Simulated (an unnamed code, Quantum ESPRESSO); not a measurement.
# Work function of Sr(110), 7 layers, part 2 of 6

Aim: the work function of each face of Sr(110), 7 layers, and how it moves with functional, pseudopotentials and boundary condition.

Quantum ESPRESSO 7.5; plane-wave DFT, PBE, GBRV ultrasoft pseudopotentials; cross-check by the unnamed code with PAW datasets.

So far. Step 2 (Relaxing the ions): The relaxation lowers the energy by 2 meV an atom. On the free atoms the largest force ends at 0.023 eV/Å.

### Step 3. Ground state

The work function is the vacuum level less the Fermi level, so the run needs a vacuum wide enough for a flat potential.

scf.in

```
&control
  prefix = 'scf'
  outdir = './out'
  pseudo_dir = './pseudo'
  calculation = 'scf'
  tprnfor = .true.
/
&system
  ibrav = 0
  nat = 7
  ntyp = 1
  ecutwfc = 40
  ecutrho = 200
  occupations = 'smearing'
  smearing = 'mv'
  degauss = 0.02
/
&electrons
  conv_thr = 1e-07
  mixing_beta = 0.4
  electron_maxstep = 120
  mixing_mode = 'local-TF'
/
ATOMIC_SPECIES
  Sr  87.6200  sr_pbe_v1.uspp.F.UPF
CELL_PARAMETERS angstrom
  6.08000000000000 0.00000000000000 0.00000000000000
  0.00000000000000 4.29920922961421 0.00000000000000
  0.00000000000000 0.00000000000000 28.89762768884263
ATOMIC_POSITIONS crystal
  Sr  0.000000000000 0.000000000000 0.281470750900
  Sr  0.500000000000 0.500000000000 0.353242785900
  Sr  0.000000000000 0.000000000000 0.425613111300
  Sr  0.500000000000 0.500000000000 0.500000000000
  Sr  0.000000000000 0.000000000000 0.574386888700
  Sr  0.500000000000 0.500000000000 0.646757214100
  Sr  0.000000000000 0.000000000000 0.718529249100
K_POINTS automatic
  4 6 1 0 0 0
```

The run is started by

```console
$ OMP_NUM_THREADS=1 mpirun -n 4 pw.x -nk 2 -in scf.in > scf.out
```

Log:

```text
[banner, memory and clock lines left out]
Program PWSCF v.7.5 starts
[citation notice left out]

[...]
Message from routine setup:
[...]
bravais-lattice index     =            0
     lattice parameter (alat)  =      11.4895  a.u.
     unit-cell volume          =    5097.4263 (a.u.)^3
     number of atoms/cell      =            7
     number of atomic types    =            1
     number of electrons       =        70.00
     number of Kohn-Sham states=           42
     kinetic-energy cutoff     =      40.0000  Ry
     charge density cutoff     =     200.0000  Ry
     scf convergence threshold =      1.0E-07
     mixing beta               =       0.4000
     number of iterations used =            8  local-TF  mixing
     Exchange-correlation= SLA  PW   PBE  PBE
                           (   1   4   3   4   0   0   0)

[...]
PseudoPot. # 1 for Sr read from file:
     ./pseudo/sr_pbe_v1.uspp.F.UPF
     Pseudo is Ultrasoft + core correction, Zval = 10.0
     Generated by new atomic code, or converted to UPF format
     Using radial grid of  883 points,  6 beta functions with:
                l(1) =   0
                l(2) =   0
                l(3) =   1
                l(4) =   1
                l(5) =   2
                l(6) =   2
     Q(r) pseudized with  6 coefficients,  rinner =    1.400   1.400   1.400
                                                       1.400   1.400

     atomic species   valence    mass     pseudopotential
     Sr               10.00    87.62000     Sr( 1.00)

      8 Sym. Ops., with inversion, found

[...]
number of k points=    12  Marzari-Vanderbilt smearing, width (Ry)=  0.0200
[...]
Dense  grid:   243599 G-vectors     FFT dimensions: (  54,  40, 250)

     Smooth grid:   174229 G-vectors     FFT dimensions: (  48,  36, 225)

     Initial potential from superposition of free atoms

     starting charge      69.7644, renormalised to      70.0000

     negative rho (up, down):  4.384E-01 0.000E+00
     Starting wfcs are   91 randomized atomic wfcs

     Self-consistent Calculation

     iteration #  1     ecut=    40.00 Ry     beta= 0.40
     Davidson diagonalization with overlap
     ethr =  1.00E-02,  avg # of iterations =  2.0

     negative rho (up, down):  4.396E-01 0.000E+00

     total energy              =    -490.98348311 Ry
     estimated scf accuracy    <       1.03815516 Ry

     iteration #  2     ecut=    40.00 Ry     beta= 0.40
[...]
negative rho (up, down):  4.448E-01 0.000E+00

[...]
total energy              =    -490.87296619 Ry
     estimated scf accuracy    <       0.61778676 Ry

     iteration #  3     ecut=    40.00 Ry     beta= 0.40
[...]
negative rho (up, down):  4.491E-01 0.000E+00

[...]
total energy              =    -490.92002130 Ry
     estimated scf accuracy    <       0.04698665 Ry

     iteration #  4     ecut=    40.00 Ry     beta= 0.40
[...]
negative rho (up, down):  4.565E-01 0.000E+00

[...]
total energy              =    -490.91942008 Ry
     estimated scf accuracy    <       0.03672679 Ry

     iteration #  5     ecut=    40.00 Ry     beta= 0.40
[...]
negative rho (up, down):  4.555E-01 0.000E+00

[...]
total energy              =    -490.92356993 Ry
     estimated scf accuracy    <       0.00445328 Ry

     iteration #  6     ecut=    40.00 Ry     beta= 0.40
[...]
negative rho (up, down):  4.551E-01 0.000E+00

[...]
total energy              =    -490.92282474 Ry
     estimated scf accuracy    <       0.00573911 Ry

[...]
iteration # 14     ecut=    40.00 Ry     beta= 0.40
[...]
negative rho (up, down):  4.557E-01 0.000E+00

[...]
total energy              =    -490.92322602 Ry
     estimated scf accuracy    <       0.00000047 Ry

     iteration # 15     ecut=    40.00 Ry     beta= 0.40
[...]
negative rho (up, down):  4.557E-01 0.000E+00

[...]
total energy              =    -490.92322621 Ry
     estimated scf accuracy    <       0.00000034 Ry

     iteration # 16     ecut=    40.00 Ry     beta= 0.40
[...]
negative rho (up, down):  4.557E-01 0.000E+00

[...]
total energy              =    -490.92322626 Ry
     estimated scf accuracy    <       0.00000021 Ry

     iteration # 17     ecut=    40.00 Ry     beta= 0.40
[...]
negative rho (up, down):  4.557E-01 0.000E+00

[...]
End of self-consistent calculation

          k = 0.0000 0.0000 0.0000 ( 21799 PWs)   bands (ev):

   -35.7959 -35.7959 -35.1659 -35.1647 -35.1595 -35.1243 -35.1231 -17.7980
   -17.7980 -17.7593 -17.7593 -17.6826 -17.6826 -17.2081 -17.2035 -17.1807
   -17.1718 -17.1383 -17.1376 -17.1293 -17.1076 -17.0911 -17.0801 -17.0748
   -17.0707 -17.0520 -17.0482 -17.0427  -2.0265  -1.6069  -0.9133  -0.0655
     0.7805   0.9726   1.3164   1.4819   1.7590   1.9197   2.2062   2.2263
     2.3505   2.4049

          k = 0.0000 0.2357 0.0000 ( 21775 PWs)   bands (ev):

   -35.7949 -35.7949 -35.1645 -35.1635 -35.1584 -35.1236 -35.1222 -17.7960
   -17.7959 -17.7562 -17.7562 -17.7060 -17.7060 -17.2048 -17.1961 -17.1796
   -17.1642 -17.1413 -17.1357 -17.1354 -17.1261 -17.1119 -17.0916 -17.0785
   -17.0780 -17.0689 -17.0623 -17.0597  -1.7398  -1.3284  -0.6532   0.1682
     0.9827   1.1996   1.4572   1.6832   1.8286   2.0002   2.1043   2.1145
     2.2485   2.3365

[...]
the Fermi energy is     1.4559 ev

!    total energy              =    -490.92322627 Ry
     estimated scf accuracy    <       0.00000002 Ry
     smearing contrib. (-TS)   =      -0.00562141 Ry
     internal energy E=F+TS    =    -490.91760486 Ry

     The total energy is F=E-TS. E is the sum of the following terms:
     one-electron contribution =   -1630.73281053 Ry
     hartree contribution      =     812.32273971 Ry
     xc contribution           =    -126.72550648 Ry
     ewald contribution        =     454.21797245 Ry

     convergence has been achieved in  17 iterations

     negative rho (up, down):  4.557E-01 0.000E+00

     Forces acting on atoms (cartesian axes, Ry/au):

     atom    1 type  1   force =     0.00000000    0.00000000   -0.00060348
     atom    2 type  1   force =     0.00000000    0.00000000    0.00085260
     atom    3 type  1   force =     0.00000000    0.00000000    0.00049263
     atom    4 type  1   force =     0.00000000    0.00000000    0.00000000
     atom    5 type  1   force =     0.00000000    0.00000000   -0.00049263
     atom    6 type  1   force =     0.00000000    0.00000000   -0.00085260
     atom    7 type  1   force =     0.00000000    0.00000000    0.00060348

     Total force =     0.001633     Total SCF correction =     0.000359
     SCF correction compared to forces is large: reduce conv_thr to get better values

[...]
```

The run needed 17 iterations to bring the estimated error under 1e-07 Ry; the largest force on any atom, held or free, is 0.02 eV/Å.

### Step 4. Potential by pp.x

The vacuum level is read from the electrostatic potential (plot_num = 11), averaged over planes.

pot.in

```
&inputpp
  prefix = 'scf'
  outdir = './out'
  filplot = 'pot.dat'
  plot_num = 11
/
```

The run is started by

```console
$ OMP_NUM_THREADS=1 mpirun -n 4 pp.x -in pot.in > pot.out
```

Log:

```text
[banner, memory and clock lines left out]
Program POST-PROC v.7.5 starts

          URL

     ./out/scf.save/

     IMPORTANT: XC functional enforced from input :
     Exchange-correlation= PBE
                           (   1   4   3   4   0   0   0)
     Any further DFT definition will be discarded
     Please, verify this is what you really want

     negative rho (up, down):  4.557E-01 0.000E+00

     Calling punch_plot, plot_num =  11
     Writing data to file  pot.dat
     Message from routine chdens:
     namelist plot not found or invalid, exiting
```

Numbers from this step:

```
work function of the upper face                                       : 2.554 eV
slope of the potential above                                          : 0.002851 eV/Å
upper vacuum line continued to the top atoms, over the Fermi level    : 2.539 eV
work function of the lower face                                       : 2.555 eV
slope of the potential below                                          : -0.002010 eV/Å
lower vacuum line continued to the bottom atoms, over the Fermi level : 2.543 eV
```

The potential energy, planar mean oscillates, so the rows of the table below give means over windows of 2.08 Å about each position, cut where the curve ends. Its maxima inside the range that stand out by 2 % of the span (Å: eV): 9.2: -1.25, 11.2: -1.02, 13.4: -0.851, 15.5: -0.851, 17.7: -1.02, 19.7: -1.25. Its minima: 8.1: -8.33, 10.2: -8.06, 12.3: -8.09, 14.4: -8.11, 16.6: -8.09, 18.7: -8.06, 20.8: -8.33.

Electrostatic potential energy of an electron; zero at the Fermi level. Potential energy, planar mean against z; means over each step:

```tsv
z (Å)	potential energy, planar mean (eV)
1.04	2.56
3.12	2.55
5.20	2.40
7.28	-2.12
9.36	-4.33
11.44	-4.13
13.52	-3.88
15.60	-3.87
17.68	-4.12
19.76	-4.37
21.84	-1.02
23.92	2.45
26.00	2.55
28.08	2.56
```

Electrostatic potential energy in the ca plane at fractional y = 0.000, with atoms of Sr within 0.2 Å of it. With pseudopotentials it is smooth inside the atoms' cores, unlike the true potential.

Ten even steps from '0' (-98 eV) to '9' (3 eV), each cell a mean:
```
99998600058999998500068999997200379999999999
99999854579999999854589999998644789999999999
99999988899999999988899999999888899999999999
99999999999999999999999999999999999999999999
99999999999999999999999999999999999999999999
99999999999999999999999999999999999999999999
99999999999999999999999999999999999999999999
99999999999999999999999999999999999999999999
99999999999999999999999999999999999999999999
99999999999999999999999999999999999999999999
99999999999999999999999999999999999999999999
99999999999999999999999999999999999999999999
99999998999999999998999999999988999999999999
99999876789999999876789999998766889999999999
99998721168999998621278999998411489999999999
99998600048999998400058999987100278999999999
```
Columns run along c (16.0 Å, from fractional 0.34 to 0.89 of the cell; values clipped at the 3rd and 97th percentile), rows up along a (6.1 Å). Atoms in or near the plane, at fractional coordinates: Sr at (0.43, 0.00), Sr at (0.57, 0.00), Sr at (0.72, 0.00).

A straight line through the vacuum has a slope of 3 meV/Å; the tail of the density may enter that fit.

### Step 5. Macroscopic average

average.x takes the planar mean and smooths it over a window of one repeat.

avg.in

```
1
pot.dat
1.0
538
3
4.0621639982
```

The run is started by

```console
$ OMP_NUM_THREADS=1 average.x < avg.in > avg.out
```

Log:

```text
[banner, memory and clock lines left out]
Program AVERAGE v.7.5 starts

          URL

     Reading header from file  pot.dat
     Reading data from file  pot.dat
     Output written to file avg.dat

[...]
```

Read from the output:

| Item | Value |
| --- | --- |
| average.x's running mean inside the slab, on the run's own zero | -2.598 eV |
| mean potential by an exact Fourier window inside the slab, on the run's own zero | -2.598 eV |

The potential energy (planar mean) oscillates, so the rows of the table below give means over windows of 2.09 Å about each position, cut where the curve ends. Its maxima inside the range that stand out by 2 % of the span (Å: eV): 9.2: -1.23, 11.2: -1.02, 13.4: -0.843, 15.5: -0.843, 17.6: -1.02, 19.7: -1.23. Its minima: 8.2: -8.38, 10.2: -8.09, 12.3: -8.14, 14.4: -8.11, 16.7: -8.08, 18.6: -8.03, 20.7: -8.38.

Electrostatic potential energy of an electron; zero at the Fermi level; window 2.1496 Å. Potential energy against z; means over each step:

```tsv
z (Å)	planar mean (eV)	running mean (eV)
1.04	2.56	2.56
3.13	2.55	2.55
5.22	2.39	2.29
7.31	-2.28	-1.80
9.40	-4.33	-4.29
11.49	-4.15	-4.14
13.58	-3.91	-4.01
15.67	-3.91	-4.01
17.77	-4.14	-4.15
19.85	-4.40	-4.29
21.95	-0.514	-0.775
24.03	2.47	2.41
26.12	2.55	2.55
28.21	2.56	2.56
```

Where the running mean is not flat inside, average.x's window, rounded to the grid, doesn't match the spacings there.

### Step 6. Density by pp.x

plot_num = 0 writes the valence density.

rho.in

```
&inputpp
  prefix = 'scf'
  outdir = './out'
  filplot = 'rho.dat'
  plot_num = 0
/
```

The run is started by

```console
$ OMP_NUM_THREADS=1 mpirun -n 4 pp.x -in rho.in > rho.out
```

Log:

```text
[banner, memory and clock lines left out]
Program POST-PROC v.7.5 starts

          URL

     ./out/scf.save/

     IMPORTANT: XC functional enforced from input :
     Exchange-correlation= PBE
                           (   1   4   3   4   0   0   0)
     Any further DFT definition will be discarded
     Please, verify this is what you really want

     negative rho (up, down):  4.557E-01 0.000E+00

     Calling punch_plot, plot_num =   0
     Writing data to file  rho.dat
     Message from routine chdens:
     namelist plot not found or invalid, exiting
```

This step gave:

```
electrons by integration : 70.00 e
```

The valence density, planar mean oscillates, so the rows of the table below give means over windows of 1 Å about each position, cut where the curve ends. Its maxima inside the range that stand out by 2 % of the span (Å: e/Å³): 7.9: 0.243, 8.4: 0.247, 9.9: 0.256, 10.4: 0.254, 12.0: 0.253, 12.6: 0.251, 14.2: 0.252, 14.7: 0.252, 16.3: 0.251, 16.9: 0.253, 18.5: 0.254, 19.0: 0.256, 20.5: 0.247, 21.0: 0.243. Its minima: 8.1: 0.236, 9.1: 0.0845, 10.2: 0.245, 11.2: 0.0824, 12.3: 0.243, 13.4: 0.0759, 14.4: 0.242, 15.5: 0.0759, 16.6: 0.243, 17.7: 0.0824, 18.7: 0.245, 19.8: 0.0845, 20.8: 0.236.

Mean over planes. The valence density, planar mean by z; means over each step:

z (Å), valence density, planar mean (e/Å³) and a bar:
```
        2      0.000 
        3      0.000 
        4      0.000 
        5      0.001 
        6      0.006 #
        7      0.047 ######
        8      0.228 #############################
        9      0.133 #################
       10      0.231 ##############################
       11      0.142 ##################
       12      0.217 ############################
       13      0.152 ####################
       14      0.194 #########################
       15      0.177 #######################
       16      0.169 ######################
       17      0.202 ##########################
       18      0.157 ####################
       19      0.218 ############################
       20      0.145 ###################
       21      0.216 ############################
       22      0.035 #####
       23      0.005 #
       24      0.001 
       25      0.000 
       26      0.000 
       27      0.000
```

Valence density in the ca plane at fractional y = 0.000, with atoms of Sr within 0.2 Å of it. It is the smooth field of the valence electrons, not physical close to the nuclei.

Ten steps, logarithmic in the rise over the least value, from '0' (-1.2 e/Å³) to '9' (2.5 e/Å³), each cell a mean:
```
77777999998777778999998777778999987777777777
77777899987777777899987777778999887777777777
77777788877777777788877777777788777777777777
77777777777777777777777777777777777777777777
77777777777777777777777777777777777777777777
77777777777777777777777777777777777777777777
77777777777777777777777777777777777777777777
77777777777777777777777777777777777777777777
77777777777777777777777777777777777777777777
77777777777777777777777777777777777777777777
77777777777777777777777777777777777777777777
77777777777777777777777777777777777777777777
77777777777777777777777777777777777777777777
77777889887777777889887777777899877777777777
77777899998777777999987777778999987777777777
77778993998777778990998777778967987777777777
```
Columns run along c (16.0 Å, from fractional 0.34 to 0.89 of the cell), rows up along a (6.1 Å). Atoms in or near the plane, at fractional coordinates: Sr at (0.43, 0.00), Sr at (0.57, 0.00), Sr at (0.72, 0.00).

The density integrates to 70.000 electrons, as the 70 of the input ask.

[end of part 2 of 6]

[Logs are printed without paths, hosts, clocks, repeated set-up lines and the standing remarks that a program may print on its own settings, such as how far it seeks lower states.]

[Hosts, paths, dates, database ids (printed as entryN), source tags and the programs' standing remarks are cut or masked in the printed files.]

[Maps of the electrostatic potential energy from the unnamed code leave out the sawtooth potential of an applied field or a dipole correction, so their vacuum need not be flat; planar profiles and work functions include it.]
